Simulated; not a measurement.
# 1T-ZrSeTe monolayer in a perpendicular field, part 2 of 3

Wanted: the out-of-plane response of the 1T-ZrSeTe monolayer. A positive field points along +c.

Plane-wave DFT, LDA, built-in PAW.

So far. Step 2 (Relaxing the slab): The lattice constant a goes from 3.885 to 3.771 Å.

## Step 3: Atoms held, field 0

A sawtooth potential applies the field, turning back in the middle of the vacuum. With the dipole correction the typed value is the field outside the slab. The induced dipole is small, so the SCF threshold is tight.

The cell differs from the one that the last finished run ended in (c 31.044 → 21.370 Å).

The input, input.yaml:

```yaml
crystal:
  lattice:
    - [3.7705018219, 0.0, 0.0]
    - [-1.8852509109, 3.2653503628, 0.0]
    - [0.0, 0.0, 21.3699920857]
  atoms:
    - { symbol: Te, position: [0.6666666667, 0.3333333333, 0.4211513024] }
    - { symbol: Zr, position: [0.0, 0.0, 0.5094884412] }
    - { symbol: Se, position: [0.3333333333, 0.6666666667, 0.5788486976] }
kpoints:
  mp_grid: { grid: [12, 12, 1] }
  band_path:
    path: [[0, 0, 0], [0.5, 0, 0], [0.33333333, 0.33333333, 0], [0, 0, 0]]
    npoints: 16
hamiltonian:
  xc: lda
scf:
  occupations: { method: fermi_dirac, width: 0.02585 }
  convergence: { dr2_threshold: 1.0e-10 }
efield:
  axis: 3
  dipole_correction: true
  ramp_position: 0.97
  ramp_width: 0.06
  amplitude: 0
output:
  dos: { projected: true, e_range: [-6, 5] }
  bader: true
  write_potential: true
  write_density: true
  volumetric_format: npy
  elf: true
```

Run with:

```bash
$ dft run input.yaml --threads 2 --pin off --max-ram 3072MiB --backend cpu --events-out ev --progress --plain --runs-dir out
```

Numbers of over 12 decimals in the logs are rounded to 6 here.

The log of the run:

```text
[...]
Crystal: 3 atoms, lattice volume = 263.108 Å³
Basis set: ecut = 420 eV, 5159 PW (Γ)
Bands: 27, of which v1, the nominal top of the filled ones, is band 22 counted from 1 (21 counted from 0)
Symmetry: 6 space group operations
[...]
k-points: 19 of 144 (time reversal used)
[...]
SCF iter   1: F=—  HF=-16291.095549 eV  |F-HF|=—  |Δ(HF+E_count)|=         —  Δρ=3.05e-3  dr2=8.80e-2  ethr=1.77e-3  p=-0.027 e·Å  D=-1.87e-2 V/Å  ΔV_dip=0.40 eV  dr2_dipole=2.34e-2  V_vac-E_F(+/−)=5.27/4.87 eV  ⟨swp⟩=8.8  Hψ=2517  notcnv=0
efield: sawtooth ramp at fractional position 0.9700 (set: `efield.ramp_position`, or a place that a band, a saddle search or an elastic batch's reference lends), width 0.0600; the density the first Hamiltonian is built on has a dipole p = -0.027 e·Å; the dipole correction subtracts the counter field D = -1.87e-2 V/Å, which shifts the + side's vacuum level by +0.40 eV against the − side's; the planar-averaged density in the ramp window peaks in size at 9.9e-6 e/Å³
[...]
SCF iter   2: F=—  HF=-16291.089073 eV  |F-HF|=—  |Δ(HF+E_count)|=   6.48e-3  Δρ=1.21e-3  dr2=1.87e-2  ethr=2.00e-4  p=0.007 e·Å  D=4.92e-3 V/Å  ΔV_dip=-0.11 eV  dr2_dipole=1.47e-3  V_vac-E_F(+/−)=5.16/5.27 eV  ⟨swp⟩=3.7  Hψ=1055  notcnv=0  defer=11
[...]
SCF iter  10: F=-16291.085628 eV  HF=-16291.085628 eV  |F-HF|=1.27e-11  |Δ(HF+E_count)|=  2.04e-10  Δρ=5.90e-8  dr2=8.99e-12  ethr=1.00e-12  p=-0.002 e·Å  D=-1.22e-3 V/Å  ΔV_dip=0.03 eV  dr2_dipole=2.62e-13  V_vac-E_F(+/−)=5.13/5.11 eV  ⟨swp⟩=6.9  Hψ=1448  notcnv=0
SCF 1 converged in 10 iterations: F = -16291.085628 eV  dr2 = 8.99e-12
[...]
NSCF: frozen V_eff on 49 k-points
efield: sawtooth ramp at fractional position 0.9700 (kept from the solve that this one continues, or follows in the run), width 0.0600; the density the first Hamiltonian is built on has a dipole p = -0.002 e·Å; the dipole correction subtracts the counter field D = -1.22e-3 V/Å, which shifts the + side's vacuum level by +0.03 eV against the − side's; the planar-averaged density in the ramp window peaks in size at 6.5e-6 e/Å³
[...]
SCF converged after 10 iterations
Free energy (F): -16291.085628 eV
[...]
Internal energy: -16291.082253 eV  (E = F + TS)
E sigma→0 (E₀):  -16291.083941 eV
Entropy (-TS):   -0.003374 eV (-1.125 meV/atom)
Fermi energy:    -0.538978 eV
Dipole field:    D = -0.001216 V/Å  (p = -0.001767 e·Å, saw-weighted, corrected)
Work function:   Φ+ = 5.1319 eV   Φ− = 5.1060 eV
Levels:          The Fermi level and band energies are counted from a zero that moves with the ramp; work functions are not
[...]
--- Band table (eV; the first three rows and the last of 19) ---
  k-point 0: bands = [... 18 lower, -3.2691, -2.2975, -0.0697, -0.0697, 0.2109, 0.2109, 0.6040, 3.3952, ... 1 higher]
  k-point 1: bands = [... 18 lower, -3.2441, -2.0777, -0.8877, -0.5205, 0.3119, 0.6725, 0.8814, 3.1361, ... 1 higher]
  k-point 2: bands = [... 18 lower, -3.1934, -2.1855, -1.6977, -0.9803, 0.1327, 1.1445, 1.1758, 2.6760, ... 1 higher]
  k-point 18: bands = [... 18 lower, -4.2796, -3.1208, -3.0857, -2.7720, 1.0812, 1.3059, 1.3534, 3.2301, ... 1 higher]
--- Bader charges: 3 sites ---
  site symbol  charge [e]  shift [e]
     0     Te     -0.7156     0.0001
     1     Zr      1.6446     0.0006
     2     Se     -0.9290     0.0005
  estimated error of the sums over rays = 8.7e-4 e
```

Elapsed: 50 s, on 2 threads of Arm Neoverse N1, shared host; peak memory 0.56 GiB; 97 s of CPU time.

Reading the cycles: dr2 is the Hartree energy of the density residual (eV), the measure of convergence; HF is the Harris–Foulkes estimate of the energy, which meets the free energy F at convergence.

Numbers from this step:

```yaml
energy_at_zero_smearing: -16291.0839 eV
work_function_upper_face: 5.132 eV
work_function_lower_face: 5.106 eV
dipole_along_the_normal: -0.001767 e·Å
step_between_the_vacuum_levels: 0.02597 eV
```

Running mean over a fixed 2.5 Å (it still follows the layers) of the planar mean; the ramp of the sawtooth is left out. Table of electron's electrostatic potential energy less the Fermi level by z:

```tsv
z (Å)	electron's electrostatic potential energy less the Fermi level (eV)
3.0	5.11
3.5	5.11
4.0	5.11
4.5	5.11
5.0	5.10
5.5	5.09
6.0	5.05
6.5	4.86
7.0	4.10
7.5	2.83
8.0	1.94
8.5	0.405
9.0	-1.26
9.5	-3.47
10.0	-5.64
10.5	-7.31
11.0	-7.72
11.5	-7.47
12.0	-5.68
12.5	-2.50
13.0	0.0539
13.5	2.02
14.0	3.61
14.5	4.72
15.0	5.05
15.5	5.11
16.0	5.13
16.5	5.13
17.0	5.13
17.5	5.13
18.0	5.13
```

The density of states has structure finer than the step of the table below, so its rows give means over 0.2 eV, whole bins alone (the curve runs from -6 to 1.99 eV). Peaks (eV: height): -3.77: 13.9, -3.66: 8.36, -3.11: 10.9, -2.99: 12.9, -2.80: 14.9, -2.69: 11.0, 0.84: 7.64.

The density of states by energy, zero at the Fermi level; means over each step:

energy (eV), density of states (states/eV a cell) and a bar:
```
     -5.2        0.0 
     -5.0        0.4 ##
     -4.8        1.1 ######
     -4.6        1.4 #######
     -4.4        2.7 #############
     -4.2        2.2 ###########
     -4.0        2.4 ############
     -3.8        5.2 ##########################
     -3.6        3.8 ###################
     -3.4        0.9 ####
     -3.2        2.6 #############
     -3.0        5.4 ###########################
     -2.8        6.1 ##############################
     -2.6        3.9 ###################
     -2.4        1.2 ######
     -2.2        1.5 #######
     -2.0        2.4 ############
     -1.8        3.5 #################
     -1.6        3.0 ###############
     -1.4        2.6 #############
     -1.2        2.7 #############
     -1.0        1.9 #########
     -0.8        1.1 #####
     -0.6        0.7 ###
     -0.4        0.5 ##
     -0.2        0.3 ##
      0.0        0.6 ###
      0.2        1.3 ######
      0.4        1.5 #######
      0.6        1.8 #########
      0.8        3.6 ##################
      1.0        1.1 #####
      1.2        1.1 #####
      1.4        1.2 ######
      1.6        2.8 ##############
      1.8        3.0 ###############
```

Projected DOS per atom over height of the atomic layer and energy from the Fermi level. Layers: Te Zr Se from below.

Ten even steps from '_' (0.00 states/eV) to '@' (2.83 states/eV), each cell a mean:
```
..##..
..--__
__::__
__**..
__--__
__..__
______
....__
==....
++..::
**..::
--....
::--++
==**@@
....::
==::++
::::==
..::==
......
______
______
______
```
Columns: height of the atomic layer (Å) from 9 to 12.4 (not evenly spaced); rows upwards: energy from the Fermi level (eV) from -5.96 to 1.96.

The electronic bands at the labelled points (eV, zero at the Fermi level):

```tsv
point	band 19	band 20	band 21	band 22	band 23	band 24	band 25	band 26
Γ	-2.73	-1.76	0.47	0.47	0.75	0.75	1.14	3.93
halfway	-2.70	-2.64	-1.26	-0.73	0.37	1.91	1.98	3.35
M	-3.00	-2.77	-1.86	-0.88	-0.05	2.34	2.69	4.15
halfway	-3.02	-2.78	-2.17	-1.90	0.80	2.26	2.34	3.59
K	-3.74	-2.58	-2.55	-2.23	1.62	1.84	1.89	3.77
halfway	-3.10	-2.53	-1.64	-1.15	0.84	1.47	2.39	3.29
Γ	-2.73	-1.76	0.47	0.47	0.75	0.75	1.14	3.93
```

Electrostatic potential energy in the ca plane at fractional y = 0.000, with atoms of Zr within 0.2 Å of it. With pseudopotentials it is smooth inside the atoms' cores, unlike the true potential.

Values in eV, 6 rows by 16 columns, each cell a mean:
```
  5   5   5   5   5   4   4   1 -24 -33  -5   4   5   5   5   5
  5   5   5   5   5   4   2  -1  -7 -12  -1   3   4   5   5   5
  5   5   5   5   5   4  -1  -7   0   0  -2   2   4   5   5   5
  5   5   5   5   5   4   0  -5  -1  -2  -2   2   4   5   5   5
  5   5   5   5   5   4   3   0 -12 -21  -2   3   4   5   5   5
  5   5   5   5   5   4   4   1 -26 -35  -6   4   5   5   5   5
```
Columns run along c (16.0 Å, from fractional 0.09 to 0.84 of the cell; values clipped at the 3rd and 97th percentile), rows up along a (3.8 Å). Atoms in or near the plane, at fractional coordinates: Zr at (0.51, 0.00).

Valence density in the ca plane at fractional y = 0.000, with atoms of Zr within 0.2 Å of it. It is the smooth field of the valence electrons, not physical close to the nuclei.

Values in e/Å³, 6 rows by 16 columns, each cell a mean:
```
0.0 0.0 0.0 0.0 0.0 0.1 1.0 3.3 0.5 0.1 0.0 0.0 0.0 0.0 0.0 0.0
0.0 0.0 0.0 0.0 0.1 0.2 0.3 0.6 0.3 0.1 0.0 0.0 0.0 0.0 0.0 0.0
0.0 0.0 0.0 0.0 0.1 0.4 0.2 0.2 0.3 0.2 0.0 0.0 0.0 0.0 0.0 0.0
0.0 0.0 0.0 0.0 0.1 0.3 0.2 0.2 0.3 0.2 0.0 0.0 0.0 0.0 0.0 0.0
0.0 0.0 0.0 0.0 0.1 0.2 0.4 1.2 0.3 0.1 0.0 0.0 0.0 0.0 0.0 0.0
0.0 0.0 0.0 0.0 0.0 0.1 1.2 3.6 0.6 0.0 0.0 0.0 0.0 0.0 0.0 0.0
```
Columns run along c (16.0 Å, from fractional 0.17 to 0.92 of the cell), rows up along a (3.8 Å). Atoms in or near the plane, at fractional coordinates: Zr at (0.51, 0.00).

ELF in the ca plane at fractional y = 0.000, with atoms of Zr within 0.2 Å of it. It is the smooth field of the valence electrons, not physical close to the nuclei.

Ten even steps from '0' (0.00) to '9' (0.78), each cell a mean:
```
00000000000001221288697111000000000000000000
00000000000123454259984233210000000000000000
00000000001356777423323577531000000000000000
00000000024688778742136899863100000000000000
00000000125898777863358999874200000000000000
00000000125788777752248999874200000000000000
00000000013577778631124788752100000000000000
00000000001235665336752355320000000000000000
00000000000011232279996111100000000000000000
00000000000000111396288100000000000000000000
```
Columns run along c (16.0 Å, from fractional 0.17 to 0.92 of the cell), rows up along a (3.8 Å). Atoms in or near the plane, at fractional coordinates: Zr at (0.51, 0.00).

The work function of the upper face is 5.13 eV.

## Step 4: Single point, field 0.1 V/Å

input.yaml, as its differences from that of step 3:

```diff
@@ -24,6 +24,4 @@
   ramp_width: 0.06
-  amplitude: 0
+  amplitude: 0.1
 output:
-  dos: { projected: true, e_range: [-6, 5] }
-  bader: true
   write_potential: true
@@ -31,2 +29 @@
   volumetric_format: npy
-  elf: true
```

The log of the run:

```text
[...]
Crystal: 3 atoms, lattice volume = 263.108 Å³
Basis set: ecut = 420 eV, 5159 PW (Γ)
Bands: 27, of which v1, the nominal top of the filled ones, is band 22 counted from 1 (21 counted from 0)
Symmetry: 6 space group operations
[...]
k-points: 19 of 144 (time reversal used)
[...]
k-point 0: bands = [... 18 lower, -3.2751, -2.3128, -0.0804, -0.0804, 0.2019, 0.2019, 0.6008, 3.3417, ... 1 higher]
  k-point 1: bands = [... 18 lower, -3.2500, -2.0924, -0.8985, -0.5310, 0.3042, 0.6631, 0.8767, 3.1354, ... 1 higher]
  k-point 2: bands = [... 18 lower, -3.1987, -2.1965, -1.7132, -0.9914, 0.1258, 1.1349, 1.1674, 2.6758, ... 1 higher]
  k-point 18: bands = [... 18 lower, -4.2930, -3.1194, -3.0950, -2.7923, 1.0729, 1.2949, 1.3411, 3.2188, ... 1 higher]
[key lines of the parts left out:]
SCF converged after 11 iterations
Free energy (F): -16291.087389 eV
Fermi energy:    -0.546791 eV
Dipole field:    D = 0.025443 V/Å  (p = 0.036995 e·Å, saw-weighted, corrected)
```

Elapsed: 29 s, on 2 threads; peak memory 0.51 GiB.

The dipole is 0.0370 e·Å, 0.0388 e·Å from its value without field.

## Step 5: Atoms held, field -0.1 V/Å

input.yaml, as its differences from that of step 4:

```diff
@@ -24,3 +24,3 @@
   ramp_width: 0.06
-  amplitude: 0.1
+  amplitude: -0.1
 output:
```

The log of the run:

```text
[...]
Crystal: 3 atoms, lattice volume = 263.108 Å³
Basis set: ecut = 420 eV, 5159 PW (Γ)
Bands: 27, of which v1, the nominal top of the filled ones, is band 22 counted from 1 (21 counted from 0)
Symmetry: 6 space group operations
[...]
k-points: 19 of 144 (time reversal used)
[...]
k-point 0: bands = [... 18 lower, -3.2641, -2.2834, -0.0599, -0.0599, 0.2189, 0.2189, 0.6059, 3.4084, ... 1 higher]
  k-point 1: bands = [... 18 lower, -3.2393, -2.0641, -0.8778, -0.5109, 0.3186, 0.6811, 0.8847, 3.1327, ... 1 higher]
  k-point 2: bands = [... 18 lower, -3.1890, -2.1755, -1.6832, -0.9701, 0.1387, 1.1532, 1.1826, 2.6734, ... 1 higher]
  k-point 18: bands = [... 18 lower, -4.2671, -3.1231, -3.0771, -2.7528, 1.0885, 1.3160, 1.3646, 3.2403, ... 1 higher]
[key lines of the parts left out:]
SCF converged after 11 iterations
Free energy (F): -16291.087742 eV
Fermi energy:    -0.532108 eV
Dipole field:    D = -0.027860 V/Å  (p = -0.040509 e·Å, saw-weighted, corrected)
```

It took 30 s on 2 threads; peak memory 0.51 GiB.

The dipole is -0.0405 e·Å, -0.0387 e·Å from its value without field.

## Step 6: Single point, field 0.5 V/Å

input.yaml, as its differences from that of step 5:

```diff
@@ -24,3 +24,3 @@
   ramp_width: 0.06
-  amplitude: -0.1
+  amplitude: 0.5
 output:
```

The log of the run:

```text
[...]
Crystal: 3 atoms, lattice volume = 263.108 Å³
Basis set: ecut = 420 eV, 5159 PW (Γ)
Bands: 27, of which v1, the nominal top of the filled ones, is band 22 counted from 1 (21 counted from 0)
Symmetry: 6 space group operations
[...]
k-points: 19 of 144 (time reversal used)
[...]
k-point 0: bands = [... 18 lower, -3.3091, -2.3846, -0.1329, -0.1329, 0.1563, 0.1563, 0.5748, 2.5377, ... 1 higher]
  k-point 1: bands = [... 18 lower, -3.2833, -2.1623, -0.9514, -0.5826, 0.2631, 0.6155, 0.8436, 2.6516, ... 1 higher]
  k-point 2: bands = [... 18 lower, -3.2302, -2.2501, -1.7856, -1.0455, 0.0879, 1.0868, 1.1181, 2.6354, ... 1 higher]
  k-point 18: bands = [... 18 lower, -4.3567, -3.1412, -3.1236, -2.8826, 1.0299, 1.2406, 1.2818, 3.1630, ... 1 higher]
[key lines of the parts left out:]
SCF converged after 10 iterations
Free energy (F): -16291.133266 eV
Fermi energy:    -0.587685 eV
Dipole field:    D = 0.132432 V/Å  (p = 0.192559 e·Å, saw-weighted, corrected)
```

Elapsed: 31 s, on 2 threads; peak memory 0.51 GiB.

The dipole is 0.193 e·Å, 0.194 e·Å from its value without field.

## Step 7: Single point, field -0.3 V/Å

input.yaml, as its differences from that of step 6:

```diff
@@ -24,4 +24,6 @@
   ramp_width: 0.06
-  amplitude: 0.5
+  amplitude: -0.3
 output:
+  dos: { projected: true, e_range: [-6, 5] }
+  bader: true
   write_potential: true
@@ -29 +31,2 @@
   volumetric_format: npy
+  elf: true
```

The log of the run:

```text
[...]
Crystal: 3 atoms, lattice volume = 263.108 Å³
Basis set: ecut = 420 eV, 5159 PW (Γ)
Bands: 27, of which v1, the nominal top of the filled ones, is band 22 counted from 1 (21 counted from 0)
Symmetry: 6 space group operations
[...]
k-points: 19 of 144 (time reversal used)
[...]
k-point 2: bands = [... 18 lower, -3.1832, -2.1582, -1.6572, -0.9525, 0.1479, 1.1677, 1.1916, 2.6572, ... 1 higher]
  k-point 18: bands = [... 18 lower, -4.2451, -3.1305, -3.0624, -2.7169, 1.1003, 1.3332, 1.3841, 3.2577, ... 1 higher]
--- Bader charges: 3 sites ---
  site symbol  charge [e]  shift [e]
     0     Te     -0.6976     0.0001
     1     Zr      1.6429     0.0006
     2     Se     -0.9453     0.0005
  estimated error of the sums over rays = 9.7e-4 e
[key lines of the parts left out:]
SCF converged after 11 iterations
Free energy (F): -16291.103588 eV
Fermi energy:    -0.521160 eV
Dipole field:    D = -0.081125 V/Å  (p = -0.117957 e·Å, saw-weighted, corrected)
```

Elapsed: 53 s, on 2 threads; peak memory 0.54 GiB.

The dipole is -0.118 e·Å, -0.116 e·Å from its value without field.

## Step 8: Response, atoms held

This step: plane-wave DFT, LDA, built-in PAW; response to a field along the normal, atoms held.

The dipoles give the slope, and the difference of two potentials shows where the field is screened.

This step gave:

| Quantity | Value |
| --- | --- |
| equivalent conductor thickness p/(ε₀AE) | 5.695 Å |
| distance between the outer atoms | 3.370 Å |

The dipole of the cell by applied field:

```tsv
applied field (V/Å)	dipole of the cell (e·Å)
-0.300	-0.118
-0.100	-0.0405
0.000	-0.00177
0.100	0.0370
0.500	0.193
```

Local field over the applied field, running mean. From the potentials at -0.1 and 0.1 V/Å; running mean over 2.5 Å. Local field over applied field against z:

```tsv
z (Å)	local field over applied field
4.01	0.999
4.30	0.999
4.75	0.996
5.05	0.992
5.49	0.980
5.79	0.964
6.23	0.917
6.53	0.863
6.83	0.790
7.27	0.650
7.57	0.547
8.01	0.391
8.31	0.290
8.76	0.158
9.05	0.0942
9.35	0.0566
9.79	0.0345
10.09	0.0285
10.54	0.0252
10.83	0.0293
11.28	0.0452
11.58	0.0592
12.02	0.0971
12.32	0.148
12.61	0.222
13.06	0.365
13.36	0.469
13.80	0.627
14.10	0.729
14.54	0.856
14.84	0.914
15.14	0.952
15.58	0.981
15.88	0.990
16.32	0.997
16.62	0.998
17.07	0.999
17.36	1.000
```

[end of part 2 of 3]

[Logs are printed without paths, hosts, clocks, repeated set-up lines and the standing remarks that a program may print on its own settings, such as how far it seeks lower states.]

[Hosts, paths, dates, database ids (printed as entryN), source tags and the programs' standing remarks are cut or masked in the printed files.]

[Maps of the electrostatic potential energy from the program leave out the sawtooth potential of an applied field or a dipole correction, so their vacuum need not be flat; planar profiles and work functions include it.]

[The density of states shown here was stored with 400 of the rows of the run's finer table, so its peaks can read low, often by over a quarter, or be missed, and its means over a window can be off by a tenth or more.]
